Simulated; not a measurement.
```xyz
2
Lattice="3.187 0.000 0.000 0.000 3.187 0.000 0.000 0.000 3.187" Properties=species:S:1:pos:R:3 pbc="T T T" subject="PbC (model cell, started as CsCl type): from the cell to its phonons" method="DFT LDA, scalar-relativistic, plane waves, PAW" program="unnamed code" settings_of_one_run="cutoff 420 eV, 12×12×12 k-mesh, 4×4×4 q-mesh, Methfessel-Paxton occupations, smearing width 0.15 eV" cost="5 runs, 3.3 min in all on 4 threads of Arm Neoverse V1, shared host (the runs of this entry)" notes="The structure was built from a prototype and need not be the compound’s stable phase. The program’s warnings: eigensolver not converged and vibrations at or below zero. With no gap, or one that is small against the smearing, the frequencies hang on the k mesh and the smearing, most of all near Kohn anomalies. Spin-orbit coupling is left out, which can matter for the heavy elements here. A phonon run warned that its eigensolver left some bands unconverged in a pass. The starting cell was built on a prototype and not taken from a measurement, so the phase need not exist. These are harmonic frequencies at zero temperature: anharmonic shifts, linewidths and thermal expansion are left out." space_group_after_relaxation_within_0p01_a="Pm-3m" volume_per_atom="16.2 Å³" electronic_character="no gap on this mesh" highest_optical_mode_at_the_zone_centre_no_lo_to_term="-72.7 cm⁻¹" lowest_optical_zone_centre_mode="-72.7 cm⁻¹" lowest_mode_on_the_q_mesh_acoustic_modes_at_gamma_apart="-250 cm⁻¹" highest_frequency_on_the_path_or_at_a_solved_wavevector="146 cm⁻¹" imaginary_modes_on_the_4x4x4_q_mesh="yes"
Pb    0.000    0.000    0.000
C     1.593    1.593    1.593
```

[Logs are printed without paths, hosts, clocks, repeated set-up lines and the standing remarks that a program may print on its own settings, such as how far it seeks lower states.]

[Hosts, paths, dates, database ids (printed as entryN), source tags and the programs' standing remarks are cut or masked in the printed files.]
